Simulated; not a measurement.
# Puckered GeS bilayer (AA) in a perpendicular field, part 2 of 3

Aim: how the puckered GeS bilayer (AA) screens a field along its normal, and what the field does to its bands. A positive field points along +c.

Plane-wave DFT, PBE-D3(BJ), built-in PAW.

So far. Step 2 (Relaxing the slab): The lattice constant a goes from 4.470 to 4.245 Å.

## 3. Single point, field 0, start network

A sawtooth potential applies the field, turning back in the middle of the vacuum. With the dipole correction the typed value is the field outside the slab. The induced dipole is small, so the SCF threshold is tight.

The cell differs from the one that the last finished run ended in (c 46.780 → 26.250 Å).

Contents of input.yaml:

```yaml
crystal:
  lattice:
    - [4.2450988176, 0.0, 0.0]
    - [0.0, 3.7060795905, 0.0]
    - [0.0, 0.0, 26.250434822]
  atoms:
    - { symbol: Ge, position: [0.0572393978, 0.0, 0.3428514636] }
    - { symbol: S, position: [0.4438945169, 0.5, 0.3486474801] }
    - { symbol: S, position: [0.9454636836, 0.0, 0.4336382773] }
    - { symbol: Ge, position: [0.5534024017, 0.5, 0.4397019972] }
    - { symbol: Ge, position: [0.0534024017, 0.0, 0.5602980028] }
    - { symbol: S, position: [0.4454636836, 0.5, 0.5663617227] }
    - { symbol: S, position: [0.9438945169, 0.0, 0.6513525199] }
    - { symbol: Ge, position: [0.5572393978, 0.5, 0.6571485364] }
kpoints:
  mp_grid: { grid: [10, 12, 1] }
  band_path:
    path:
      - [0, 0, 0]
      - [0.5, 0, 0]
      - [0.5, 0.5, 0]
      - [0, 0, 0]
      - [0, 0.5, 0]
      - [0.5, 0.5, 0]
    npoints: 16
hamiltonian:
  xc: pbe
  dispersion: d3bj
scf:
  occupations: { method: fermi_dirac, width: 0.02585 }
  convergence: { dr2_threshold: 1.0e-10 }
efield:
  axis: 3
  dipole_correction: true
  ramp_position: 0.97
  ramp_width: 0.06
  amplitude: 0
output:
  dos: { projected: true, e_range: [-6, 5] }
  write_potential: true
  write_density: true
  volumetric_format: npy
  elf: true
```

Started as:

```
dft run input.yaml --threads 4 --pin off --max-ram 8192MiB --backend cpu --events-out ev --progress --plain --runs-dir out
```

Numbers of over 12 decimals in the logs are rounded to 6 here.

What it wrote:

```text
[...]
Crystal: 8 atoms, lattice volume = 412.990 Å³
Basis set: ecut = 420 eV, 8065 PW (Γ)
Bands: 48, of which v1, the nominal top of the filled ones, is band 40 counted from 1 (39 counted from 0)
Symmetry: 2 space group operations
k-points: 42 of 120 (time reversal used)
[...]
SCF iter   1: F=—  HF=-20792.189013 eV  |F-HF|=—  |Δ(HF+E_count)|=         —  Δρ=1.56e-3  dr2=2.82e-2  ethr=1.77e-3  p=0.000 e·Å  D=3.69e-14 V/Å  ΔV_dip=-0.00 eV  dr2_dipole=7.47e-9  V_vac-E_F(+/−)=4.28/4.28 eV  ⟨swp⟩=7.5  Hψ=8086  notcnv=0  defer=3
efield: sawtooth ramp at fractional position 0.9700 (set: `efield.ramp_position`, or a place that a band, a saddle search or an elastic batch's reference lends), width 0.0600; the density the first Hamiltonian is built on has a dipole p = 0.000 e·Å; the dipole correction subtracts the counter field D = 3.69e-14 V/Å, which shifts the + side's vacuum level by -0.00 eV against the − side's; the planar-averaged density in the ramp window peaks in size at 1.1e-6 e/Å³
[...]
SCF iter   2: F=—  HF=-20792.188004 eV  |F-HF|=—  |Δ(HF+E_count)|=   1.01e-3  Δρ=9.47e-4  dr2=2.71e-2  ethr=3.52e-5  p=0.000 e·Å  D=2.24e-5 V/Å  ΔV_dip=-0.00 eV  dr2_dipole=5.75e-8  V_vac-E_F(+/−)=4.31/4.31 eV  ⟨swp⟩=3.1  Hψ=3424  notcnv=0  defer=115
[...]
SCF iter  12: F=-20792.185569 eV  HF=-20792.185569 eV  |F-HF|=2.91e-11  |Δ(HF+E_count)|=  1.16e-10  Δρ=4.07e-8  dr2=3.36e-11  ethr=1.00e-12  p=-0.000 e·Å  D=-4.26e-7 V/Å  ΔV_dip=0.00 eV  dr2_dipole=4.01e-15  V_vac-E_F(+/−)=4.16/4.16 eV  ⟨swp⟩=8.3  Hψ=5027  notcnv=0
[...]
SCF 1 converged in 12 iterations: F = -20792.185569 eV  dr2 = 3.36e-11
[...]
NSCF: frozen V_eff on 81 k-points
efield: sawtooth ramp at fractional position 0.9700 (kept from the solve that this one continues, or follows in the run), width 0.0600; the density the first Hamiltonian is built on has a dipole p = -0.000 e·Å; the dipole correction subtracts the counter field D = -4.26e-7 V/Å, which shifts the + side's vacuum level by +0.00 eV against the − side's; the planar-averaged density in the ramp window peaks in size at 1.7e-6 e/Å³
WARN: The output density's exchange-correlation potential varies sharply where the density is thin. Do not read a vacuum level from v_tot or v_xc, or from such a field of the output density. On a cell that repeats whose density bears no net charge and no dipole along the vacuum's axis use v_es (v_loc + v_h of the components); under efield.dipole_correction with no amplitude use v_es + v_field, which holds any externa [...]
SCF converged after 12 iterations
Free energy (F): -20792.185569 eV
[...]
Internal energy: -20792.185569 eV  (E = F + TS)
E sigma→0 (E₀):  -20792.185569 eV
Fermi energy:    0.762850 eV
Dipole field:    D = -0.000000 V/Å  (p = -0.000001 e·Å, saw-weighted, corrected)
Work function:   Φ+ = 4.1559 eV   Φ− = 4.1559 eV
Levels:          The Fermi level and band energies are counted from a zero that moves with the ramp; work functions are not
[...]
--- Band table (eV; the first three rows and the last of 42) ---
  k-point 0: bands = [... 36 lower, -1.6924, -1.6864, -0.5898, 0.0631, 1.4648, 2.5770, 2.8513, 2.9868, ... 4 higher]
  k-point 1: bands = [... 36 lower, -1.5539, -1.4999, -0.6228, 0.0489, 1.4957, 2.6268, 3.1248, 3.2525, ... 4 higher]
  k-point 2: bands = [... 36 lower, -1.3275, -1.2478, -0.7290, -0.0253, 1.6066, 2.7360, 2.9941, 3.0909, ... 4 higher]
  k-point 41: bands = [... 36 lower, -1.9273, -1.9273, -1.0898, -1.0897, 3.3719, 3.3719, 3.5187, 3.5187, ... 4 higher]
```

Elapsed: 2.8 min, on 4 threads of Intel Xeon at 2.50GHz (Skylake/Cascade Lake), shared host; peak memory 1.5 GiB; 6.7 min of CPU time.

Numbers from this step:

```yaml
gap_on_the_k_mesh: 1.315 eV
dipole_along_the_normal: -1.11e-6 e·Å
gap_along_the_path: 1.318 eV
smallest_direct_gap_along_the_path: 1.402 eV
ionisation_energy_upper_face: 4.823 eV
electron_affinity_upper_face: 3.505 eV
gap_the_smaller_of_path_and_mesh: 1.315 eV
```

Running mean over a fixed 2.8 Å (it still follows the layers) of the planar mean; the ramp of the sawtooth is left out. Table of electron's electrostatic potential energy less the Fermi level by z:

| z (Å) | electron's electrostatic potential energy less the Fermi level (eV) |
| --- | --- |
| 4 | 4.16 |
| 5 | 4.15 |
| 6 | 4.11 |
| 7 | 3.28 |
| 8 | -1.30 |
| 9 | -3.66 |
| 10 | -5.50 |
| 11 | -4.56 |
| 12 | -3.33 |
| 13 | -0.897 |
| 14 | -2.83 |
| 15 | -4.07 |
| 16 | -5.69 |
| 17 | -3.94 |
| 18 | -2.36 |
| 19 | 2.44 |
| 20 | 4.06 |
| 21 | 4.15 |
| 22 | 4.16 |
| 23 | 4.16 |

The density of states has structure finer than the step of the table below, so its rows give means over 0.2 eV, whole bins alone (the curve runs from -6 to 1.88 eV). Peaks (eV: height): -4.26: 9.38, -3.85: 6.45, -3.22: 7.13, -2.86: 9.52, -2.69: 6.94, -1.86: 9.41, -1.45: 8.09.

Density of states against energy, zero at the Fermi level of the run, which the smearing sets inside the gap; means over each step:

| energy (eV) | density of states (states/eV a cell) |
| --- | --- |
| -5.8 | 0.210 |
| -5.6 | 2.12 |
| -5.4 | 3.09 |
| -5.2 | 4.11 |
| -5.0 | 3.59 |
| -4.8 | 3.37 |
| -4.6 | 5.68 |
| -4.4 | 6.45 |
| -4.2 | 7.37 |
| -4.0 | 5.37 |
| -3.8 | 5.67 |
| -3.6 | 5.22 |
| -3.4 | 6.12 |
| -3.2 | 6.18 |
| -3.0 | 7.22 |
| -2.8 | 6.45 |
| -2.6 | 4.03 |
| -2.4 | 1.69 |
| -2.2 | 2.40 |
| -2.0 | 4.92 |
| -1.8 | 7.38 |
| -1.6 | 5.75 |
| -1.4 | 6.00 |
| -1.2 | 3.11 |
| -1.0 | 4.35 |
| -0.8 | 1.92 |
| -0.6 | 0.0406 |
| -0.4 | 0 |
| -0.2 | 0 |
| 0.0 | 0 |
| 0.2 | 0 |
| 0.4 | 0 |
| 0.6 | 0.0167 |
| 0.8 | 1.48 |
| 1.0 | 2.72 |
| 1.2 | 3.39 |
| 1.4 | 4.11 |
| 1.6 | 3.90 |

Projected DOS per atom over height of the atomic layer and energy from the Fermi level. Layers: GeS GeS GeS GeS from below.

Values in states/eV, 22 rows by 4 columns, each cell a mean:
```
0.61 0.65 0.65 0.61
0.46 0.46 0.46 0.46
0.29 0.35 0.35 0.29
0.06 0.05 0.05 0.06
0.00 0.00 0.00 0.00
0.00 0.00 0.00 0.00
0.00 0.00 0.00 0.00
0.22 0.21 0.21 0.22
0.47 0.46 0.46 0.47
0.81 0.69 0.69 0.81
0.80 0.81 0.81 0.80
0.34 0.24 0.24 0.34
0.52 0.43 0.43 0.52
0.89 0.80 0.80 0.89
0.73 0.83 0.83 0.73
0.64 0.68 0.68 0.64
0.72 0.71 0.71 0.72
0.87 0.87 0.87 0.87
0.49 0.56 0.56 0.49
0.46 0.51 0.51 0.46
0.34 0.41 0.41 0.34
0.03 0.03 0.03 0.03
```
Columns: height of the atomic layer (Å) from 9.08 to 17.2 (not evenly spaced); rows upwards: energy from the Fermi level (eV) from -5.96 to 1.87.

The electronic bands at the labelled points (eV, zero at the Fermi level of the run, which the smearing sets inside the gap):

```
  point  band 37  band 38  band 39  band 40  band 41  band 42  band 43  band 44
      Γ    -2.46    -2.45    -1.35    -0.70     0.70     1.81     2.09     2.22
halfway    -1.94    -1.32    -1.28    -1.19     1.13     1.59     1.82     2.21
      X    -1.06    -1.06    -1.02    -1.02     1.34     1.34     1.45     1.45
halfway    -2.01    -2.01    -1.69    -1.69     2.13     2.13     2.86     2.86
      S    -2.69    -2.69    -1.85    -1.85     2.61     2.61     2.76     2.76
halfway    -2.05    -1.85    -1.44    -0.97     1.22     1.76     1.92     2.15
      Γ    -2.46    -2.45    -1.35    -0.70     0.70     1.81     2.09     2.22
halfway    -1.84    -1.82    -1.60    -0.96     1.06     1.42     1.61     2.20
      Y    -1.81    -1.81    -1.45    -1.45     0.89     0.89     1.22     1.22
halfway    -2.40    -2.40    -1.76    -1.76     1.78     1.78     2.33     2.33
      S    -2.69    -2.69    -1.85    -1.85     2.61     2.61     2.76     2.76
```

Electrostatic potential energy in the ca plane at fractional y = 0.000, with atoms of Ge and S within 0.2 Å of it. With pseudopotentials it is smooth inside the atoms' cores, unlike the true potential.

Ten even steps from '0' (-37 eV) to '9' (5 eV), each cell a mean:
```
99999999999999999998520257601106999741026850
99999999999999999999865688720027999976568861
99999999999999999999998999975578999998899987
99999999999999999999999999998899999999999999
99999999999999999999999999999999999999999999
99999999999999999999999999999999999999999999
99999999999999999999999999999999999999999999
99999999999999999999876789999999999987678999
99999999999999999998521268998899999852136898
99999999999999999997300037863368999620004885
99999999999999999997300037610017999620004760
```
Columns run along c (16.0 Å, from fractional 0.04 to 0.65 of the cell; values clipped at the 3rd and 97th percentile), rows up along a (4.2 Å). Atoms in or near the plane, at fractional coordinates: Ge at (0.34, 0.06), S at (0.43, 0.95), Ge at (0.56, 0.05).

Valence density in the ca plane at fractional y = 0.000, with atoms of Ge and S within 0.2 Å of it. It is the smooth field of the valence electrons, not physical close to the nuclei.

Ten steps, logarithmic in the rise over the least value, from '0' (0 e/Å³) to '9' (37 e/Å³), each cell a mean:
```
00000000000000000001245321221122100124531122
00000000000000000000111111122221000011111122
00000000000000000000000000112211000000000012
00000000000000000000000000001100000000000001
00000000000000000000000000000000000000000000
00000000000000000000000000000000000000000000
00000000000000000000000000000000000000000000
00000000000000000000011100000000000001110000
00000000000000000000134210011110000013321001
00000000000000000001379621122221000147852112
00000000000000000001379731222222000148962122
```
Columns run along c (16.0 Å, from fractional 0.04 to 0.65 of the cell), rows up along a (4.2 Å). Atoms in or near the plane, at fractional coordinates: Ge at (0.34, 0.06), S at (0.43, 0.95), Ge at (0.56, 0.05).

ELF in the ca plane at fractional y = 0.000, with atoms of Ge and S within 0.2 Å of it. It is the smooth field of the valence electrons, not physical close to the nuclei.

Values, 6 rows by 16 columns, each cell a mean:
```
0.00 0.00 0.00 0.00 0.00 0.17 0.76 0.65 0.36 0.68 0.36 0.71 0.37 0.51 0.38 0.71
0.00 0.00 0.00 0.00 0.00 0.02 0.19 0.41 0.24 0.39 0.72 0.43 0.12 0.39 0.19 0.54
0.00 0.00 0.00 0.00 0.00 0.00 0.01 0.03 0.04 0.07 0.21 0.08 0.01 0.04 0.04 0.12
0.00 0.00 0.00 0.00 0.00 0.00 0.03 0.12 0.14 0.05 0.07 0.04 0.03 0.14 0.11 0.05
0.00 0.00 0.00 0.00 0.00 0.04 0.33 0.38 0.23 0.31 0.63 0.38 0.22 0.32 0.23 0.40
0.00 0.00 0.00 0.00 0.01 0.20 0.76 0.38 0.13 0.65 0.67 0.74 0.38 0.22 0.21 0.75
```
Columns run along c (16.0 Å, from fractional 0.04 to 0.65 of the cell), rows up along a (4.2 Å). Atoms in or near the plane, at fractional coordinates: Ge at (0.34, 0.06), S at (0.43, 0.95), Ge at (0.56, 0.05).

The gap is 1.32 eV, with the valence edge 4.82 eV and the conduction edge 3.51 eV under the upper vacuum level.

## 4. Atoms held, field 0.05 V/Å

input.yaml, as its differences from that of step 3:

```diff
@@ -36,5 +36,4 @@
   ramp_width: 0.06
-  amplitude: 0
+  amplitude: 0.05
 output:
-  dos: { projected: true, e_range: [-6, 5] }
   write_potential: true
@@ -42,2 +41 @@
   volumetric_format: npy
-  elf: true
```

What it wrote:

```text
[...]
Crystal: 8 atoms, lattice volume = 412.990 Å³
Basis set: ecut = 420 eV, 8065 PW (Γ)
Bands: 48, of which v1, the nominal top of the filled ones, is band 40 counted from 1 (39 counted from 0)
Symmetry: 2 space group operations
k-points: 42 of 120 (time reversal used)
[...]
k-point 0: bands = [... 36 lower, -1.6909, -1.6840, -0.5904, 0.0634, 1.4640, 2.5769, 2.8491, 2.9887, ... 4 higher]
  k-point 1: bands = [... 36 lower, -1.5582, -1.4956, -0.6233, 0.0492, 1.4949, 2.6267, 3.1226, 3.2543, ... 4 higher]
  k-point 2: bands = [... 36 lower, -1.3306, -1.2449, -0.7294, -0.0250, 1.6058, 2.7358, 2.9918, 3.0931, ... 4 higher]
  k-point 41: bands = [... 36 lower, -1.9297, -1.9258, -1.0906, -1.0883, 3.3624, 3.3777, 3.5197, 3.5207, ... 4 higher]
[key lines of the parts left out:]
SCF converged after 14 iterations
Free energy (F): -20792.186652 eV
Fermi energy:    0.764146 eV
Dipole field:    D = 0.018981 V/Å  (p = 0.043320 e·Å, saw-weighted, corrected)
```

Wall time 3.1 min (4 threads); peak memory 1.3 GiB; 7.5 min of CPU time.

The dipole is 0.0433 e·Å, and the gap 1.308 eV.

## 5. Atoms held, field -0.05 V/Å

input.yaml, as its differences from that of step 4:

```diff
@@ -36,3 +36,3 @@
   ramp_width: 0.06
-  amplitude: 0.05
+  amplitude: -0.05
 output:
```

What it wrote:

```text
[...]
Crystal: 8 atoms, lattice volume = 412.990 Å³
Basis set: ecut = 420 eV, 8065 PW (Γ)
Bands: 48, of which v1, the nominal top of the filled ones, is band 40 counted from 1 (39 counted from 0)
Symmetry: 2 space group operations
k-points: 42 of 120 (time reversal used)
[...]
k-point 0: bands = [... 36 lower, -1.6909, -1.6840, -0.5904, 0.0634, 1.4640, 2.5769, 2.8491, 2.9887, ... 4 higher]
  k-point 1: bands = [... 36 lower, -1.5582, -1.4956, -0.6233, 0.0492, 1.4949, 2.6267, 3.1226, 3.2543, ... 4 higher]
  k-point 2: bands = [... 36 lower, -1.3306, -1.2449, -0.7294, -0.0250, 1.6058, 2.7358, 2.9918, 3.0931, ... 4 higher]
  k-point 41: bands = [... 36 lower, -1.9297, -1.9258, -1.0906, -1.0883, 3.3624, 3.3777, 3.5197, 3.5207, ... 4 higher]
[key lines of the parts left out:]
SCF converged after 14 iterations
Free energy (F): -20792.186652 eV
Fermi energy:    0.764145 eV
Dipole field:    D = -0.018981 V/Å  (p = -0.043322 e·Å, saw-weighted, corrected)
```

Wall time 3.1 min (4 threads); peak memory 1.3 GiB.

The dipole is -0.0433 e·Å, and the gap 1.308 eV.

## 6. Atoms held, field 0.1 V/Å

input.yaml, as its differences from that of step 5:

```diff
@@ -34,5 +34,5 @@
   dipole_correction: true
-  ramp_position: 0.97
-  ramp_width: 0.06
-  amplitude: -0.05
+  ramp_position: 0.9581
+  ramp_width: 0.0838
+  amplitude: 0.1
 output:
```

What it wrote:

```text
[...]
Crystal: 8 atoms, lattice volume = 412.990 Å³
Basis set: ecut = 420 eV, 8065 PW (Γ)
Bands: 48, of which v1, the nominal top of the filled ones, is band 40 counted from 1 (39 counted from 0)
Symmetry: 2 space group operations
k-points: 42 of 120 (time reversal used)
[...]
k-point 0: bands = [... 36 lower, -1.6866, -1.6774, -0.5920, 0.0644, 1.4617, 2.5765, 2.8427, 2.9942, ... 4 higher]
  k-point 1: bands = [... 36 lower, -1.5685, -1.4855, -0.6248, 0.0501, 1.4926, 2.6264, 3.1161, 3.2594, ... 4 higher]
  k-point 2: bands = [... 36 lower, -1.3390, -1.2373, -0.7307, -0.0241, 1.6037, 2.7350, 2.9855, 3.0990, ... 4 higher]
  k-point 41: bands = [... 36 lower, -1.9331, -1.9253, -1.0910, -1.0865, 3.3498, 3.3794, 3.5232, 3.5261, ... 4 higher]
[key lines of the parts left out:]
SCF converged after 15 iterations
Free energy (F): -20792.189901 eV
Fermi energy:    0.767277 eV
Dipole field:    D = 0.037953 V/Å  (p = 0.086621 e·Å, saw-weighted, corrected)
```

Run time: 3.4 min. Hardware: 4 threads; peak memory 1.3 GiB; 8 min of CPU time.

The dipole is 0.0866 e·Å, and the gap 1.291 eV.

## 7. Single point, field -0.1 V/Å

input.yaml, as its differences from that of step 6:

```diff
@@ -36,3 +36,3 @@
   ramp_width: 0.0838
-  amplitude: 0.1
+  amplitude: -0.1
 output:
```

What it wrote:

```text
[...]
Crystal: 8 atoms, lattice volume = 412.990 Å³
Basis set: ecut = 420 eV, 8065 PW (Γ)
Bands: 48, of which v1, the nominal top of the filled ones, is band 40 counted from 1 (39 counted from 0)
Symmetry: 2 space group operations
k-points: 42 of 120 (time reversal used)
[...]
k-point 0: bands = [... 36 lower, -1.6866, -1.6774, -0.5920, 0.0644, 1.4617, 2.5765, 2.8427, 2.9942, ... 4 higher]
  k-point 1: bands = [... 36 lower, -1.5684, -1.4855, -0.6248, 0.0501, 1.4926, 2.6264, 3.1161, 3.2594, ... 4 higher]
  k-point 2: bands = [... 36 lower, -1.3390, -1.2373, -0.7307, -0.0241, 1.6037, 2.7350, 2.9855, 3.0990, ... 4 higher]
  k-point 41: bands = [... 36 lower, -1.9330, -1.9253, -1.0910, -1.0864, 3.3498, 3.3794, 3.5232, 3.5261, ... 4 higher]
[key lines of the parts left out:]
SCF converged after 15 iterations
Free energy (F): -20792.189901 eV
Fermi energy:    0.767277 eV
Dipole field:    D = -0.037954 V/Å  (p = -0.086624 e·Å, saw-weighted, corrected)
```

Elapsed: 3.1 min, on 4 threads; peak memory 1.3 GiB.

The dipole is -0.0866 e·Å, and the gap 1.291 eV.

## 8. Single point, field 0.2 V/Å

input.yaml, as its differences from that of step 7:

```diff
@@ -36,3 +36,3 @@
   ramp_width: 0.0838
-  amplitude: -0.1
+  amplitude: 0.2
 output:
```

What it wrote:

```text
[...]
Crystal: 8 atoms, lattice volume = 412.990 Å³
Basis set: ecut = 420 eV, 8065 PW (Γ)
Bands: 48, of which v1, the nominal top of the filled ones, is band 40 counted from 1 (39 counted from 0)
Symmetry: 2 space group operations
k-points: 42 of 120 (time reversal used)
[...]
k-point 0: bands = [... 36 lower, -1.6714, -1.6563, -0.5985, 0.0681, 1.4523, 2.5745, 2.8209, 3.0123, ... 4 higher]
  k-point 1: bands = [... 36 lower, -1.5953, -1.4591, -0.6311, 0.0538, 1.4835, 2.6246, 3.0938, 3.2759, ... 4 higher]
  k-point 2: bands = [... 36 lower, -1.3644, -1.2152, -0.7357, -0.0206, 1.5950, 2.7314, 2.9652, 3.1176, ... 4 higher]
  k-point 41: bands = [... 36 lower, -1.9424, -1.9269, -1.0903, -1.0813, 3.3177, 3.3723, 3.5349, 3.5453, ... 4 higher]
[key lines of the parts left out:]
SCF converged after 15 iterations
Free energy (F): -20792.202897 eV
Fermi energy:    0.774406 eV
Dipole field:    D = 0.075928 V/Å  (p = 0.173293 e·Å, saw-weighted, corrected)
```

The job ended after 2.9 min (4 threads; peak memory 1.3 GiB).

The dipole is 0.173 e·Å, and the gap 1.247 eV.

## 9. Single point, field -0.2 V/Å

input.yaml, as its differences from that of step 8:

```diff
@@ -36,3 +36,3 @@
   ramp_width: 0.0838
-  amplitude: 0.2
+  amplitude: -0.2
 output:
```

What it wrote:

```text
[...]
Crystal: 8 atoms, lattice volume = 412.990 Å³
Basis set: ecut = 420 eV, 8065 PW (Γ)
Bands: 48, of which v1, the nominal top of the filled ones, is band 40 counted from 1 (39 counted from 0)
Symmetry: 2 space group operations
k-points: 42 of 120 (time reversal used)
[...]
k-point 0: bands = [... 36 lower, -1.6714, -1.6563, -0.5985, 0.0681, 1.4523, 2.5745, 2.8209, 3.0123, ... 4 higher]
  k-point 1: bands = [... 36 lower, -1.5953, -1.4591, -0.6311, 0.0538, 1.4835, 2.6246, 3.0938, 3.2759, ... 4 higher]
  k-point 2: bands = [... 36 lower, -1.3644, -1.2152, -0.7357, -0.0206, 1.5950, 2.7314, 2.9652, 3.1176, ... 4 higher]
  k-point 41: bands = [... 36 lower, -1.9424, -1.9270, -1.0903, -1.0812, 3.3177, 3.3723, 3.5349, 3.5453, ... 4 higher]
[key lines of the parts left out:]
SCF converged after 15 iterations
Free energy (F): -20792.202897 eV
Fermi energy:    0.774405 eV
Dipole field:    D = -0.075929 V/Å  (p = -0.173295 e·Å, saw-weighted, corrected)
```

Elapsed: 2.9 min, on 4 threads; peak memory 1.3 GiB.

The dipole is -0.173 e·Å, and the gap 1.247 eV.

(Continued in part 3 of 3.)

[Logs are printed without paths, hosts, clocks, repeated set-up lines and the standing remarks that a program may print on its own settings, such as how far it seeks lower states.]

[Hosts, paths, dates, database ids (printed as entryN), source tags and the programs' standing remarks are cut or masked in the printed files.]

[Maps of the electrostatic potential energy from the program leave out the sawtooth potential of an applied field or a dipole correction, so their vacuum need not be flat; planar profiles and work functions include it.]

[The density of states shown here was stored with 400 of the rows of the run's finer table, so its peaks can read low, often by over a quarter, or be missed, and its means over a window can be off by a tenth or more.]
